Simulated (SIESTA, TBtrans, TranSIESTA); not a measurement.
# Transport through graphene, current along armchair, 3 cells wide; a Co atom over a ring, part 3 of 3

How does graphene, current along armchair, 3 cells wide; a Co atom over a ring carry current as the voltage rises? The current runs along the third cell vector; the first and last atoms are layers of the leads.

SIESTA 5.4.2, TranSIESTA 5.4.2 and TBtrans 5.4.2; PBE, numerical atomic orbitals (SZ), PseudoDojo norm-conserving files converted to PSML; Green functions with half-infinite leads (the session's first sound run).

So far. Step 16 (Transmission and current under bias, case bias …): The current is -1.49 μA for both spins, so I/V is 0.0480 G0. TBtrans prints each spin apart.

## Step 17: The open system under bias, case bias reversed, bias -0.6 V (continued)

Electrostatic, mean over the points within 1.5 Å of the atoms' projections. Potential energy less that at 0 V, bias -0.6 V against z:

z (Å), potential energy less that at 0 V, bias -0.6 V (eV) and a bar from the least value:
```
        0     -0.300 
        2     -0.289 #
        4     -0.277 #
        6     -0.269 ##
        8     -0.270 ##
       10     -0.199 #####
       12     -0.124 #########
       14     -0.033 ##############
       16      0.108 #####################
       18      0.254 ############################
       20      0.281 #############################
       22      0.279 #############################
       24      0.280 #############################
       26      0.290 ##############################
       28      0.285 ##############################
       30      0.286 ##############################
       32      0.292 ##############################
```

The open region is not held to a fixed charge; it ends 0.016 electron under neutrality, which is small.

## Step 18: Transmission and current under bias, case bias reversed, bias -0.6 V

This step: PBE, numerical atomic orbitals (SZ), PseudoDojo norm-conserving files converted to PSML; open system by non-equilibrium Green functions (TBtrans 5.4.2).

The input, TBT.fdf:

```
TS.Voltage -0.6 eV
%block TBT.k
  42 0 0 0.0
  0 1 0 0.0
  0 0 1 0.0
%endblock TBT.k
%block TBT.Contour.line
  from -1.515 eV to 1.515 eV
  delta 0.03 eV
  method mid-rule
%endblock TBT.Contour.line
TBT.T.Bulk true
TBT.DOS.Gf true
TBT.T.Eig 0
TBT.Elecs.Eta 0.0001 eV
%include DEV.fdf
```

Started as:

```console
$ OMP_NUM_THREADS=1 mpirun -n 4 tbtrans TBT.fdf > reverse.tbt-0.6.out
```

The job ended after 55 s (4 MPI ranks of Intel Xeon Platinum 8488C (Sapphire Rapids), shared host; peak memory 0.25 GiB).

Each spin; bias -0.6 V; set to 0 where a lead has no channel. The transmission by energy, zero at the mean Fermi level:

| energy (eV) | up | down |
| --- | --- | --- |
| -1.500 | 0.955 | 0.264 |
| -1.410 | 0.861 | 0.212 |
| -1.290 | 0.732 | 0.154 |
| -1.200 | 0.640 | 0.118 |
| -1.110 | 0.555 | 0.0894 |
| -0.990 | 0.453 | 0.0689 |
| -0.900 | 0.388 | 0.0468 |
| -0.810 | 0.326 | 0.0319 |
| -0.690 | 0.253 | 0.0245 |
| -0.600 | 0.193 | 0.0202 |
| -0.510 | 0.127 | 0.0148 |
| -0.390 | 0.0473 | 0.00649 |
| -0.300 | 0 | 0 |
| -0.210 | 0.0475 | 0.00818 |
| -0.090 | 0.140 | 0.0224 |
| -0.030 | 0.223 | 0.0305 |
| 0.000 | 0.217 | 0.0312 |
| 0.090 | 0.132 | 0.0215 |
| 0.210 | 0.0474 | 0.00777 |
| 0.300 | 0 | 0 |
| 0.390 | 0.0475 | 0.00439 |
| 0.510 | 0.138 | 0.0198 |
| 0.600 | 0.226 | 0.0529 |
| 0.690 | 0.311 | 0.142 |
| 0.810 | 0.403 | 0.310 |
| 0.900 | 0.481 | 0.430 |
| 0.990 | 0.547 | 0.520 |
| 1.110 | 0.669 | 0.656 |
| 1.200 | 0.764 | 0.749 |
| 1.290 | 0.857 | 0.842 |
| 1.410 | 0.967 | 0.954 |
| 1.500 | 1.04 | 1.03 |

The current is -3.14 μA for both spins, so I/V is 0.0676 G0. TBtrans prints each spin apart. By hand: Landauer's sum over the window from -0.3 to 0.3 eV: T (mean of the spins) at five even points is 0, 0.0771, 0.124, 0.0702, 0, Simpson's rule gives a mean of 0.0698, and I ≈ 77.48 µS × 0.0698 × -0.6 V = -3.25 μA, with sharp Fermi edges.

## Step 19: Comparing the runs

Results by setting:

| bias (V) | current (A, both spins) |
| --- | --- |
| -0.6 | -3.14e-6 |
| -0.4 | -1.49e-6 |
| -0.2 | -4.31e-7 |
| 0.2 | 4.31e-7 |
| 0.4 | 1.49e-6 |
| 0.6 | 3.16e-6 |
| 0.8 | 5.30e-6 |
| 1 | 7.85e-6 |

The runs together, line up. Transmission, up against energy, zero at the mean Fermi level:

| energy (eV) | -0.6 | -0.4 | 0.2 | 0.4 | 0.8 | 1 |
| --- | --- | --- | --- | --- | --- | --- |
| -1.500 | 0.955 | 0.996 | 0.897 | 0.958 | 0.910 | 0.831 |
| -1.410 | 0.861 | 0.883 | 0.792 | 0.850 | 0.844 | 0.762 |
| -1.290 | 0.732 | 0.746 | 0.668 | 0.718 | 0.723 | 0.642 |
| -1.200 | 0.640 | 0.654 | 0.589 | 0.630 | 0.624 | 0.549 |
| -1.110 | 0.555 | 0.571 | 0.520 | 0.552 | 0.540 | 0.485 |
| -0.990 | 0.453 | 0.473 | 0.440 | 0.459 | 0.434 | 0.386 |
| -0.900 | 0.388 | 0.410 | 0.389 | 0.398 | 0.362 | 0.304 |
| -0.810 | 0.326 | 0.354 | 0.343 | 0.345 | 0.289 | 0.221 |
| -0.690 | 0.253 | 0.287 | 0.288 | 0.282 | 0.206 | 0.133 |
| -0.600 | 0.193 | 0.237 | 0.250 | 0.234 | 0.131 | 0.0475 |
| -0.510 | 0.127 | 0.185 | 0.211 | 0.183 | 0.0609 | 0.0473 |
| -0.390 | 0.0473 | 0.119 | 0.161 | 0.119 | 0.0472 | 0.0626 |
| -0.300 | 0 | 0.0475 | 0.113 | 0.0474 | 0.0477 | 0.132 |
| -0.210 | 0.0475 | 0.0471 | 0.0562 | 0.0471 | 0.135 | 0.208 |
| -0.090 | 0.140 | 0.0700 | 0.0474 | 0.0702 | 0.219 | 0.278 |
| -0.030 | 0.223 | 0.140 | 0.0474 | 0.140 | 0.277 | 0.308 |
| 0.000 | 0.217 | 0.138 | 0.0472 | 0.138 | 0.274 | 0.312 |
| 0.090 | 0.132 | 0.0646 | 0.0468 | 0.0648 | 0.207 | 0.267 |
| 0.210 | 0.0474 | 0.0475 | 0.0602 | 0.0475 | 0.129 | 0.199 |
| 0.300 | 0 | 0.0477 | 0.135 | 0.0476 | 0.0477 | 0.129 |
| 0.390 | 0.0475 | 0.135 | 0.222 | 0.135 | 0.0472 | 0.0620 |
| 0.510 | 0.138 | 0.227 | 0.316 | 0.226 | 0.0629 | 0.0476 |
| 0.600 | 0.226 | 0.314 | 0.399 | 0.313 | 0.137 | 0.0479 |
| 0.690 | 0.311 | 0.396 | 0.465 | 0.395 | 0.222 | 0.136 |
| 0.810 | 0.403 | 0.486 | 0.555 | 0.484 | 0.313 | 0.226 |
| 0.900 | 0.481 | 0.546 | 0.643 | 0.544 | 0.397 | 0.311 |
| 0.990 | 0.547 | 0.634 | 0.736 | 0.631 | 0.466 | 0.392 |
| 1.110 | 0.669 | 0.765 | 0.853 | 0.755 | 0.558 | 0.483 |
| 1.200 | 0.764 | 0.861 | 0.917 | 0.841 | 0.644 | 0.542 |
| 1.290 | 0.857 | 0.926 | 1.01 | 0.905 | 0.732 | 0.627 |
| 1.410 | 0.967 | 1.05 | 1.14 | 1.02 | 0.840 | 0.747 |
| 1.500 | 1.04 | 1.14 | 1.20 | 1.12 | 0.903 | 0.830 |

## Step 20: Current against voltage, case bias reversed

This step: PBE, numerical atomic orbitals (SZ), PseudoDojo norm-conserving files converted to PSML; open system by non-equilibrium Green functions (SIESTA post-processed).

The current through one cell, both spins by bias:

| bias (V) | self-consistent (μA) | from the zero-bias transmission (μA) |
| --- | --- | --- |
| 0.000 | 0 | 0 |
| -0.200 | -0.431 | -0.453 |
| -0.400 | -1.49 | -1.28 |
| -0.600 | -3.14 | -2.66 |

## Step 21: Outcome

| Item | Value |
| --- | --- |
| T at -0.18 eV, first run | 0.0561 |
| T at +0.18 eV, first run | 0.0711 |

What this shows: With the leads at their Dirac point the junction is judged by T inside the bands: 39 % of the channels pass at -0.18 eV and 50 % of the channels pass at +0.18 eV. Counting only energies where both leads have channels, the current is 3.15 μA at 0.6 V, 5.30 μA at 0.8 V and 7.85 μA at 1 V. The geometry stands as built, unrelaxed; at zero bias the first case bears forces up to 2.2 eV/Å on atoms away from the electrode layers. The transverse mesh and the energy step were not refined, so the conductance is not shown to be converged. TranSIESTA warns that the electrodes have fewer than the 20 k-points along the current that it recommends. Of the session's 24 records, 6 are not shown: repeated electrode runs and relaxations, cycles of the same form as earlier ones, some side tests of settings, or summaries that rest on unsound runs.

[Logs are printed without paths, hosts, clocks, repeated set-up lines and the standing remarks that a program may print on its own settings, such as how far it seeks lower states.]

[Hosts, paths, dates, database ids (printed as entryN), source tags and the programs' standing remarks are cut or masked in the printed files.]
